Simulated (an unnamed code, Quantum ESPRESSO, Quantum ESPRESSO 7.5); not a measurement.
# Ir(111), 4 layers, one monolayer of Na on fcc sites: capacitance across a vacuum gap

Aim: potential against charge for Ir(111), 4 layers, one monolayer of Na on fcc sites facing a metal electrode, and the capacitance that follows.

Main program and level: Quantum ESPRESSO 7.5; plane-wave DFT, PBE, GBRV ultrasoft pseudopotentials (geometry by the unnamed code with PAW datasets; geometry under PBE).

**1. The structure**

The cell holds 5 atoms: 4 Ir and 1 Na. Its edges and angles: a = 2.715 Å, b = 2.715 Å, c = 24.651 Å, α = 90.0°, β = 90.0°, γ = 60.0°. It derives from Ir. Vacuum lies along c.

**2. Geometry from the unnamed code**

The geometry comes first, from a plane-wave PAW code, so that the later runs on this slab share one structure.

input.yaml reads:

```yaml
crystal:
  lattice:
    - [2.7152900398, 0.0, 0.0]
    - [1.3576450199, 2.3515101531, 0.0]
    - [0.0, 0.0, 24.6510751011]
  atoms:
    - { symbol: Ir, position: [0.0, 0.0, 0.3164162199] }
    - { symbol: Ir, position: [0.3333333333, 0.3333333333, 0.406352461] }
    - { symbol: Ir, position: [0.6666666667, 0.6666666667, 0.4962887021] }
    - { symbol: Ir, position: [0.0, 0.0, 0.5862249432] }
    - { symbol: Na, position: [0.3333333333, 0.3333333333, 0.6933019915] }
kpoints:
  mp_grid: { grid: [12, 12, 1] }
hamiltonian:
  xc: pbe
scf:
  occupations: { method: fermi_dirac, width: 0.1 }
  convergence: { dr2_threshold: 1.0e-08 }
efield:
  axis: 3
  dipole_correction: true
  ramp_position: 0.97
  ramp_width: 0.04
relax:
  f_tol: 0.01
  constraints: [{ sites: [0, 1] }]
output:
  write_potential: true
  write_density: true
  volumetric_format: npy
```

Run with:

```bash
$ dft run input.yaml --threads 4 --pin off --max-ram 8192MiB --backend cpu --events-out ev --progress --plain --runs-dir out
```

Numbers of over 12 decimals in the logs are rounded to 6 here.

Output:

```text
Engine: dft, aarch64-unknown-linux-gnu
Pseudopotentials: kind: paw
Pseudopotential: Ir, paw, valence charge 17, recommended cutoff 420 eV (normal), Ir.paw
Pseudopotential: Na, paw, valence charge 9, recommended cutoff 420 eV (normal), Na.paw
Functional definition: PBE
  parameter kappa = 0.804
  parameter beta = 0.066725
  exchange = pbe_x(kappa = kappa, mu = beta*pi^2/3)
  correlation = pbe_c(beta = beta)
Crystal: 5 atoms, lattice volume = 157.398 Å³
Basis set: ecut = 420 eV, 3101 PW (Γ), exchange–correlation on 40×40×360 points (8 copies of the dense FFT grid, shifted against one another)
Bands: 47, of which v1, the nominal top of the filled ones, is band 39 counted from 1 (38 counted from 0)
Symmetry: 6 space group operations
Space group: P3m1 (ITA 156), of the structure as read, at distance tolerance 5.4e-5 Å
k-points: 19 of 144 (time reversal used)
Non-local potential: Ir, projectors of the file, l = 0: 3, l = 1: 2, l = 2: 2, l = 3: 1
Non-local potential: Na, projectors of the file, l = 0: 3, l = 1: 2, l = 2: 1
PAW form: soft (Blöchl's): semilocal exchange-correlation on the pseudo side does not see the compensation charge
PAW one-centre angular grid: Ir, 590 points (default); XC on 64 Gauss nodes
PAW one-centre angular grid: Na, 110 points (default); XC on 64 Gauss nodes
Initial density: superposition of atomic densities (neutral atoms: chi_scale 0, normalization atom), corrected by the library's trained network
Initial wavefunctions: pseudopotential atomic-orbital guess
Functional: x = pbe(κ = 0.804, μ = 0.219515), c = pbe(β = 0.066725)
SCF iter   1: F=—  HF=-49226.561305 eV  |F-HF|=—  |Δ(HF+E_count)|=         —  Δρ=2.88e-2  dr2=4.86e1  ethr=1.77e-3  p=0.111 e·Å  D=1.28e-1 V/Å  ΔV_dip=-3.15 eV  dr2_dipole=3.15e1  V_vac-E_F(+/−)=2.46/5.62 eV  ⟨swp⟩=8.3  Hψ=3981  notcnv=0  defer=1
efield: sawtooth ramp at fractional position 0.9700 (set: `efield.ramp_position`, or a place that a band, a saddle search or an elastic batch's reference lends), width 0.0400; the density the first Hamiltonian is built on has a dipole p = 0.111 e·Å; the dipole correction subtracts the counter field D = 1.28e-1 V/Å, which shifts the + side's vacuum level by -3.15 eV against the − side's; the planar-averaged density in the ramp window peaks in size at 3.3e-4 e/Å³
preconditioner: auto → LDOS  [metal: Δε(μ)=0.070 eV  Ē_g=9.334 eV  σ=0.100 eV  W_gap=0.17  n_scr=18 (ndim 8)  ℏωp=19.4 eV  f_vac=0.489  D(μ)=4.37/eV (n_scr^D=16)  β→1.0]
SCF iter   2: F=—  HF=-49225.866184 eV  |F-HF|=—  |Δ(HF+E_count)|=   6.95e-1  Δρ=1.19e-2  dr2=3.00e0  ethr=1.77e-3  p=0.059 e·Å  D=6.83e-2 V/Å  ΔV_dip=-1.68 eV  dr2_dipole=1.16e0  V_vac-E_F(+/−)=3.66/5.35 eV  ⟨swp⟩=2.7  Hψ=1262  notcnv=0  defer=7
SCF iter   3: F=—  HF=-49225.822746 eV  |F-HF|=—  |Δ(HF+E_count)|=   4.34e-2  Δρ=2.86e-3  dr2=3.97e-2  ethr=1.77e-3  p=0.061 e·Å  D=6.97e-2 V/Å  ΔV_dip=-1.72 eV  dr2_dipole=7.92e-3  V_vac-E_F(+/−)=3.80/5.52 eV  ⟨swp⟩=2.0  Hψ=1021  notcnv=0  defer=7
SCF iter   4: F=—  HF=-49225.820257 eV  |F-HF|=—  |Δ(HF+E_count)|=   2.49e-3  Δρ=5.40e-4  dr2=2.49e-3  ethr=5.16e-5  p=0.061 e·Å  D=7.01e-2 V/Å  ΔV_dip=-1.73 eV  dr2_dipole=9.48e-4  V_vac-E_F(+/−)=3.75/5.48 eV  ⟨swp⟩=1.9  Hψ=1242  notcnv=0  defer=7
SCF iter   5: F=—  HF=-49225.820248 eV  |F-HF|=—  |Δ(HF+E_count)|=   8.69e-6  Δρ=1.92e-4  dr2=1.59e-4  ethr=3.24e-6  p=0.062 e·Å  D=7.08e-2 V/Å  ΔV_dip=-1.75 eV  dr2_dipole=4.55e-6  V_vac-E_F(+/−)=3.75/5.50 eV  ⟨swp⟩=2.0  Hψ=1238  notcnv=0  defer=7
SCF iter   6: F=—  HF=-49225.820259 eV  |F-HF|=—  |Δ(HF+E_count)|=   1.02e-5  Δρ=6.54e-5  dr2=1.85e-5  ethr=2.06e-7  p=0.061 e·Å  D=7.06e-2 V/Å  ΔV_dip=-1.74 eV  dr2_dipole=1.38e-10  V_vac-E_F(+/−)=3.76/5.50 eV  ⟨swp⟩=2.8  Hψ=1502  notcnv=0  defer=7
SCF iter   7: F=—  HF=-49225.820250 eV  |F-HF|=—  |Δ(HF+E_count)|=   8.61e-6  Δρ=2.69e-5  dr2=2.14e-6  ethr=2.41e-8  p=0.061 e·Å  D=7.06e-2 V/Å  ΔV_dip=-1.74 eV  dr2_dipole=1.20e-8  V_vac-E_F(+/−)=3.76/5.50 eV  ⟨swp⟩=2.7  Hψ=1421  notcnv=0  defer=7
SCF iter   8: F=—  HF=-49225.820241 eV  |F-HF|=—  |Δ(HF+E_count)|=   8.50e-6  Δρ=9.59e-6  dr2=2.72e-7  ethr=2.78e-9  p=0.061 e·Å  D=7.06e-2 V/Å  ΔV_dip=-1.74 eV  dr2_dipole=1.94e-10  V_vac-E_F(+/−)=3.76/5.50 eV  ⟨swp⟩=2.5  Hψ=1391  notcnv=0  defer=7
SCF iter   9: F=—  HF=-49225.820242 eV  |F-HF|=—  |Δ(HF+E_count)|=   2.43e-7  Δρ=3.41e-6  dr2=5.96e-8  ethr=3.53e-10  p=0.061 e·Å  D=7.06e-2 V/Å  ΔV_dip=-1.74 eV  dr2_dipole=1.57e-10  V_vac-E_F(+/−)=3.76/5.50 eV  ⟨swp⟩=2.3  Hψ=1294  notcnv=0  defer=7
SCF iter  10: F=-49225.820242 eV  HF=-49225.820242 eV  |F-HF|=4.31e-9  |Δ(HF+E_count)|=   5.06e-8  Δρ=1.21e-6  dr2=3.61e-9  ethr=1.30e-11  p=0.061 e·Å  D=7.07e-2 V/Å  ΔV_dip=-1.74 eV  dr2_dipole=6.63e-11  V_vac-E_F(+/−)=3.76/5.50 eV  ⟨swp⟩=8.3  Hψ=6529  notcnv=0
SCF 1 converged in 10 iterations: F = -49225.820242 eV  dr2 = 3.61e-9
  greatest PAW one-centre occupation: 1.000 electrons in one spin orbital (limit 2), on the Ir atom at site 1 (counted from 0), in its partial waves of l = 0
relax step   1: F+E_penalty+E_count = -49225.82024177 eV  Δ(F+E_penalty+E_count) = +0.000e0 eV  max|allowed force component| = 1.719e-1 eV/Å  Δτ_max = 0.0000 Å  (10 SCF iters, accepted)
Initial density: handed on by an earlier stage of this run
Initial wavefunctions: those handed on with the density
iter 1 solved again at ethr=8.72e-4 eV; its pass at ethr=3.10e-3 eV (dr2=6.71e-1 eV) is discarded
SCF iter   1: F=—  HF=-49225.825341 eV  |F-HF|=—  |Δ(HF+E_count)|=         —  Δρ=5.71e-3  dr2=7.78e-1  ethr=8.72e-4  p=0.061 e·Å  D=7.07e-2 V/Å  ΔV_dip=-1.74 eV  dr2_dipole=2.72e-1  V_vac-E_F(+/−)=3.80/5.54 eV  ⟨swp⟩=1.0  Hψ=2980  notcnv=0  defer=6
efield: sawtooth ramp at fractional position 0.9700 (set: `efield.ramp_position`, or a place that a band, a saddle search or an elastic batch's reference lends), width 0.0400; the density the first Hamiltonian is built on has a dipole p = 0.061 e·Å; the dipole correction subtracts the counter field D = 7.07e-2 V/Å, which shifts the + side's vacuum level by -1.74 eV against the − side's; the planar-averaged density in the ramp window peaks in size at 9.2e-6 e/Å³
eigensolver tolerance schedule calibrated: the retry pair's looser diagonalisation under-reported the residual by θ = 0.14 (0.25/decade); ethr = c·dr2/N_el runs at the constant in force after the calibration composes with the one it found (an armed cap, an earlier calibration), c = 1.6e-2
preconditioner: auto → LDOS  [metal: Δε(μ)=0.022 eV  Ē_g=9.488 eV  σ=0.100 eV  W_gap=0.06  n_scr=18 (ndim 8)  ℏωp=19.4 eV  f_vac=0.490  D(μ)=4.95/eV (n_scr^D=18)  β→1.0]
[...]
SCF iter   2: F=—  HF=-49225.823890 eV  |F-HF|=—  |Δ(HF+E_count)|=   4.52e-3  Δρ=1.09e-3  dr2=5.07e-3  ethr=4.06e-4  p=0.061 e·Å  D=7.03e-2 V/Å  ΔV_dip=-1.73 eV  dr2_dipole=1.61e-5  V_vac-E_F(+/−)=3.77/5.50 eV  ⟨swp⟩=1.5  Hψ=913  notcnv=0  defer=9
SCF iter   3: F=—  HF=-49225.823746 eV  |F-HF|=—  |Δ(HF+E_count)|=   1.44e-4  Δρ=9.24e-4  dr2=5.09e-3  ethr=6.59e-6  p=0.061 e·Å  D=7.06e-2 V/Å  ΔV_dip=-1.74 eV  dr2_dipole=2.96e-5  V_vac-E_F(+/−)=3.76/5.50 eV  ⟨swp⟩=3.0  Hψ=1800  notcnv=0  defer=9
SCF iter   4: F=—  HF=-49225.822763 eV  |F-HF|=—  |Δ(HF+E_count)|=   9.84e-4  Δρ=1.07e-4  dr2=4.36e-5  ethr=6.59e-6  p=0.061 e·Å  D=7.06e-2 V/Å  ΔV_dip=-1.74 eV  dr2_dipole=3.21e-6  V_vac-E_F(+/−)=3.76/5.50 eV  ⟨swp⟩=2.0  Hψ=1283  notcnv=0  defer=9
SCF iter   5: F=—  HF=-49225.822765 eV  |F-HF|=—  |Δ(HF+E_count)|=   2.66e-6  Δρ=5.57e-5  dr2=1.19e-5  ethr=5.66e-8  p=0.061 e·Å  D=7.06e-2 V/Å  ΔV_dip=-1.74 eV  dr2_dipole=4.92e-7  V_vac-E_F(+/−)=3.76/5.50 eV  ⟨swp⟩=2.9  Hψ=1708  notcnv=0  defer=9
SCF iter   6: F=—  HF=-49225.822772 eV  |F-HF|=—  |Δ(HF+E_count)|=   7.20e-6  Δρ=1.63e-5  dr2=8.59e-7  ethr=1.55e-8  p=0.061 e·Å  D=7.06e-2 V/Å  ΔV_dip=-1.74 eV  dr2_dipole=7.03e-8  V_vac-E_F(+/−)=3.76/5.50 eV  ⟨swp⟩=2.5  Hψ=1359  notcnv=0  defer=9
SCF iter   7: F=—  HF=-49225.822756 eV  |F-HF|=—  |Δ(HF+E_count)|=   1.67e-5  Δρ=5.87e-6  dr2=1.44e-7  ethr=1.12e-9  p=0.061 e·Å  D=7.06e-2 V/Å  ΔV_dip=-1.74 eV  dr2_dipole=1.34e-10  V_vac-E_F(+/−)=3.76/5.50 eV  ⟨swp⟩=2.9  Hψ=1532  notcnv=0  defer=9
SCF iter   8: F=-49225.822756 eV  HF=-49225.822756 eV  |F-HF|=1.02e-8  |Δ(HF+E_count)|=   3.11e-8  Δρ=1.75e-6  dr2=8.86e-9  ethr=1.30e-11  p=0.061 e·Å  D=7.06e-2 V/Å  ΔV_dip=-1.74 eV  dr2_dipole=4.93e-10  V_vac-E_F(+/−)=3.76/5.50 eV  ⟨swp⟩=8.7  Hψ=6974  notcnv=0
SCF 3 converged in 8 iterations: F = -49225.822756 eV  dr2 = 8.86e-9
relax step   3: F+E_penalty+E_count = -49225.82275576 eV  Δ(F+E_penalty+E_count) = -2.514e-3 eV  max|allowed force component| = 2.477e-2 eV/Å  Δτ_max = 0.0331 Å  (8 SCF iters, accepted)
SCF iter   1: F=—  HF=-49225.822960 eV  |F-HF|=—  |Δ(HF+E_count)|=         —  Δρ=4.01e-4  dr2=4.11e-3  ethr=9.28e-5  p=0.061 e·Å  D=7.06e-2 V/Å  ΔV_dip=-1.74 eV  dr2_dipole=1.35e-3  V_vac-E_F(+/−)=3.76/5.50 eV  ⟨swp⟩=2.5  Hψ=1365  notcnv=0  defer=8
efield: sawtooth ramp at fractional position 0.9700 (set: `efield.ramp_position`, or a place that a band, a saddle search or an elastic batch's reference lends), width 0.0400; the density the first Hamiltonian is built on has a dipole p = 0.061 e·Å; the dipole correction subtracts the counter field D = 7.06e-2 V/Å, which shifts the + side's vacuum level by -1.74 eV against the − side's; the planar-averaged density in the ramp window peaks in size at 1.0e-5 e/Å³
preconditioner: auto → LDOS  [metal: Δε(μ)=0.033 eV  Ē_g=9.486 eV  σ=0.100 eV  W_gap=0.08  n_scr=18 (ndim 8)  ℏωp=19.4 eV  f_vac=0.487  D(μ)=4.91/eV (n_scr^D=18)  β→1.0]
SCF iter   2: F=—  HF=-49225.822916 eV  |F-HF|=—  |Δ(HF+E_count)|=   4.38e-5  Δρ=1.41e-4  dr2=1.09e-4  ethr=5.34e-6  p=0.061 e·Å  D=7.06e-2 V/Å  ΔV_dip=-1.74 eV  dr2_dipole=9.63e-6  V_vac-E_F(+/−)=3.76/5.50 eV  ⟨swp⟩=1.5  Hψ=1057  notcnv=0  defer=8
SCF iter   3: F=—  HF=-49225.822916 eV  |F-HF|=—  |Δ(HF+E_count)|=   5.77e-8  Δρ=1.22e-4  dr2=8.13e-5  ethr=1.41e-7  p=0.061 e·Å  D=7.06e-2 V/Å  ΔV_dip=-1.74 eV  dr2_dipole=4.69e-8  V_vac-E_F(+/−)=3.76/5.50 eV  ⟨swp⟩=3.0  Hψ=1691  notcnv=0  defer=8
SCF iter   4: F=—  HF=-49225.822900 eV  |F-HF|=—  |Δ(HF+E_count)|=   1.55e-5  Δρ=1.50e-5  dr2=1.17e-6  ethr=1.06e-7  p=0.061 e·Å  D=7.06e-2 V/Å  ΔV_dip=-1.74 eV  dr2_dipole=1.10e-7  V_vac-E_F(+/−)=3.76/5.50 eV  ⟨swp⟩=2.0  Hψ=1299  notcnv=0  defer=8
SCF iter   5: F=—  HF=-49225.822888 eV  |F-HF|=—  |Δ(HF+E_count)|=   1.24e-5  Δρ=7.52e-6  dr2=2.70e-7  ethr=1.52e-9  p=0.061 e·Å  D=7.06e-2 V/Å  ΔV_dip=-1.74 eV  dr2_dipole=1.37e-8  V_vac-E_F(+/−)=3.76/5.50 eV  ⟨swp⟩=2.8  Hψ=1503  notcnv=0  defer=8
SCF iter   6: F=-49225.822888 eV  HF=-49225.822888 eV  |F-HF|=4.77e-9  |Δ(HF+E_count)|=   9.31e-8  Δρ=1.47e-6  dr2=7.60e-9  ethr=1.30e-11  p=0.061 e·Å  D=7.06e-2 V/Å  ΔV_dip=-1.74 eV  dr2_dipole=1.26e-9  V_vac-E_F(+/−)=3.76/5.50 eV  ⟨swp⟩=9.2  Hψ=7151  notcnv=0
SCF 4 converged in 6 iterations: F = -49225.822888 eV  dr2 = 7.60e-9
relax step   4: F+E_penalty+E_count = -49225.82288808 eV  Δ(F+E_penalty+E_count) = -1.323e-4 eV  max|allowed force component| = 1.748e-3 eV/Å  Δτ_max = 0.0097 Å  (6 SCF iters, accepted)
NSCF: frozen V_eff on 19 k-points
the band table was solved once a step of the walk had ended and its energy, with any forces and stress, was formed, with the checks that follow a solve (4290 applications of the Hamiltonian). They found nothing against the state; the energy, forces and stress were not computed again (output.eigenvalues in the input reference)
WARN: The output density's exchange-correlation potential varies sharply where the density is thin. Do not read a vacuum level from v_tot or v_xc, or from such a field of the output density. On a cell that repeats whose density bears no net charge and no dipole along the vacuum's axis use v_es (v_loc + v_h of the components); under efield.dipole_correction with no amplitude use v_es + v_field, which holds any externa [...]
SCF converged after 6 iterations
Free energy (F): -49225.822888 eV
Harris-Foulkes:  -49225.822888 eV  (|F-HF|=4.77e-9)
Internal energy: -49225.662930 eV  (E = F + TS)
E sigma→0 (E₀):  -49225.742909 eV
Entropy (-TS):   -0.159958 eV (-31.992 meV/atom)
Fermi energy:    7.491770 eV
Dipole field:    D = 0.070562 V/Å  (p = 0.061377 e·Å, saw-weighted, corrected)
Work function:   Φ+ = 3.7615 eV   Φ− = 5.5010 eV
Levels:          The Fermi level and band energies are counted from a zero that moves with the ramp; work functions are not
--- Per-component energies (eV) ---
  E_band       = -1743.102278
  E_kinetic    = 2609.752298
  E_local      = -119799.904501  (includes V_loc(G=0)·N_el)
  E_nonlocal   = 407.283018
  E_hartree    = 58626.656692
  E_xc         = -1108.953100
  E_vxc        = -1247.860845  (∫ρ·V_xc dr)
  E_paw        = -37156.675164  (= ΣΔE_a)
  E_vpaw       = -967.078663  (= ΣTr[D̂ρ^β])
  E_aug_tail   = 0.000184  (compensation charges beyond the density's cutoff)
  E_efield     = 0.002165  (sawtooth field / dipole correction)
  E_vefield    = 1.378515  (∫n·V_field dr)
  E_ewald      = 47196.175477
  E_smearing   = -0.159958  (= −TS)
  E_closure    = -0.000000  (closes the sum)
  Σ components = -49225.822888   (vs F -49225.822888, Δ=0.00e0)
--- Forces (eV/Å), atoms counted from 1 ---
  atom   1  Ir     0.00000000    -0.00000000     0.19829136
  atom   2  Ir    -0.00000000    -0.00000000    -0.19851656
  atom   3  Ir    -0.00000000     0.00000000     0.00068846
  atom   4  Ir     0.00000000     0.00000000    -0.00174831
  atom   5  Na    -0.00000000     0.00000000     0.00126813
  max |Σ_I F_I| component: 1.69e-5 eV/Å
--- Band table (eV; the first three rows and the last of 19) ---
  k-point 0: bands = [... 35 lower, 4.9622, 6.3496, 6.3496, 6.6918, 6.6918, 6.6978, 7.4420, 7.5882, ... 4 higher]
  k-point 1: bands = [... 35 lower, 4.7746, 6.1043, 6.1713, 6.3215, 6.6515, 6.7354, 7.0257, 7.5881, ... 4 higher]
  k-point 2: bands = [... 35 lower, 5.3534, 5.4422, 5.9860, 6.0483, 6.6432, 6.7361, 7.5168, 7.5801, ... 4 higher]
  k-point 18: bands = [... 35 lower, 6.1589, 7.0959, 7.6727, 7.9277, 7.9359, 11.9264, 12.2553, 13.1338, ... 4 higher]
--- Relaxed structure (4 steps of the walk, 3 accepted, 0 SCFs on fresh bases) ---
  F+E_penalty+E_count = -49225.82288808 eV   max|allowed force component| = 1.748e-3 eV/Å
  atoms:
    - { symbol: Ir, position: [-1.4802973661453342e-17, -1.480297366145334e-17, 0.3164162199] }
    - { symbol: Ir, position: [0.333333, 0.333333, 0.406352461] }
    - { symbol: Ir, position: [0.666667, 0.666667, 0.496649] }
    - { symbol: Ir, position: [-1.3922621077690046e-17, -1.480297366145334e-17, 0.586981] }
    - { symbol: Na, position: [0.333333, 0.333333, 0.692354] }
```

Wall time 14 s (4 threads of Arm Neoverse V2, shared host); peak memory 0.48 GiB.

The steps of the relaxation:

```tsv
step	energy less that of the first step (eV)	largest force component (eV/Å)
1	0.0000	0.1719
2	0.0099	0.3303
3	-0.0025	0.0248
4	-0.0026	0.0017
```

Relaxation step 2 was tried and not accepted.

The atoms that moved most (Å):

```tsv
atom	dx	dy	dz	length
Na5	0.000	0.000	-0.023	0.023
Ir4	0.000	0.000	0.019	0.019
Ir3	0.000	0.000	0.009	0.009
```

The relaxed structure:

```cif
data_structure
_symmetry_space_group_name_H-M 'P 1'
_symmetry_Int_Tables_number 1
_cell_length_a 2.7153
_cell_length_b 2.7153
_cell_length_c 24.6511
_cell_angle_alpha 90.000
_cell_angle_beta 90.000
_cell_angle_gamma 60.000
_cell_volume 157.40
loop_
_atom_site_label
_atom_site_type_symbol
_atom_site_fract_x
_atom_site_fract_y
_atom_site_fract_z
_atom_site_occupancy
Ir1 Ir 0.00000 0.00000 0.31642 1
Ir2 Ir 0.33333 0.33333 0.40635 1
Ir3 Ir 0.66667 0.66667 0.49665 1
Ir4 Ir 0.00000 0.00000 0.58698 1
Na5 Na 0.33333 0.33333 0.69235 1
```

 Held were the atoms numbered 1 and 2; the forces quoted are those on the free ones.

Numbers from this step:

| Item | Value |
| --- | --- |
| free energy | -49225.8229 eV |
| energy at zero smearing | -49225.7429 eV |
| smearing term TS | 0.1600 eV |
| Fermi energy | 7.492 eV |
| symmetry operations | 6 |
| work function of the upper face | 3.761 eV |
| work function of the lower face | 5.501 eV |
| dipole along the normal | 0.06138 e·Å |

(Continued in part 2 of 6.)

[Logs are printed without paths, hosts, clocks, repeated set-up lines and the standing remarks that a program may print on its own settings, such as how far it seeks lower states.]

[Hosts, paths, dates, database ids (printed as entryN), source tags and the programs' standing remarks are cut or masked in the printed files.]

[Maps of the electrostatic potential energy from the unnamed code leave out the sawtooth potential of an applied field or a dipole correction, so their vacuum need not be flat; planar profiles and work functions include it.]
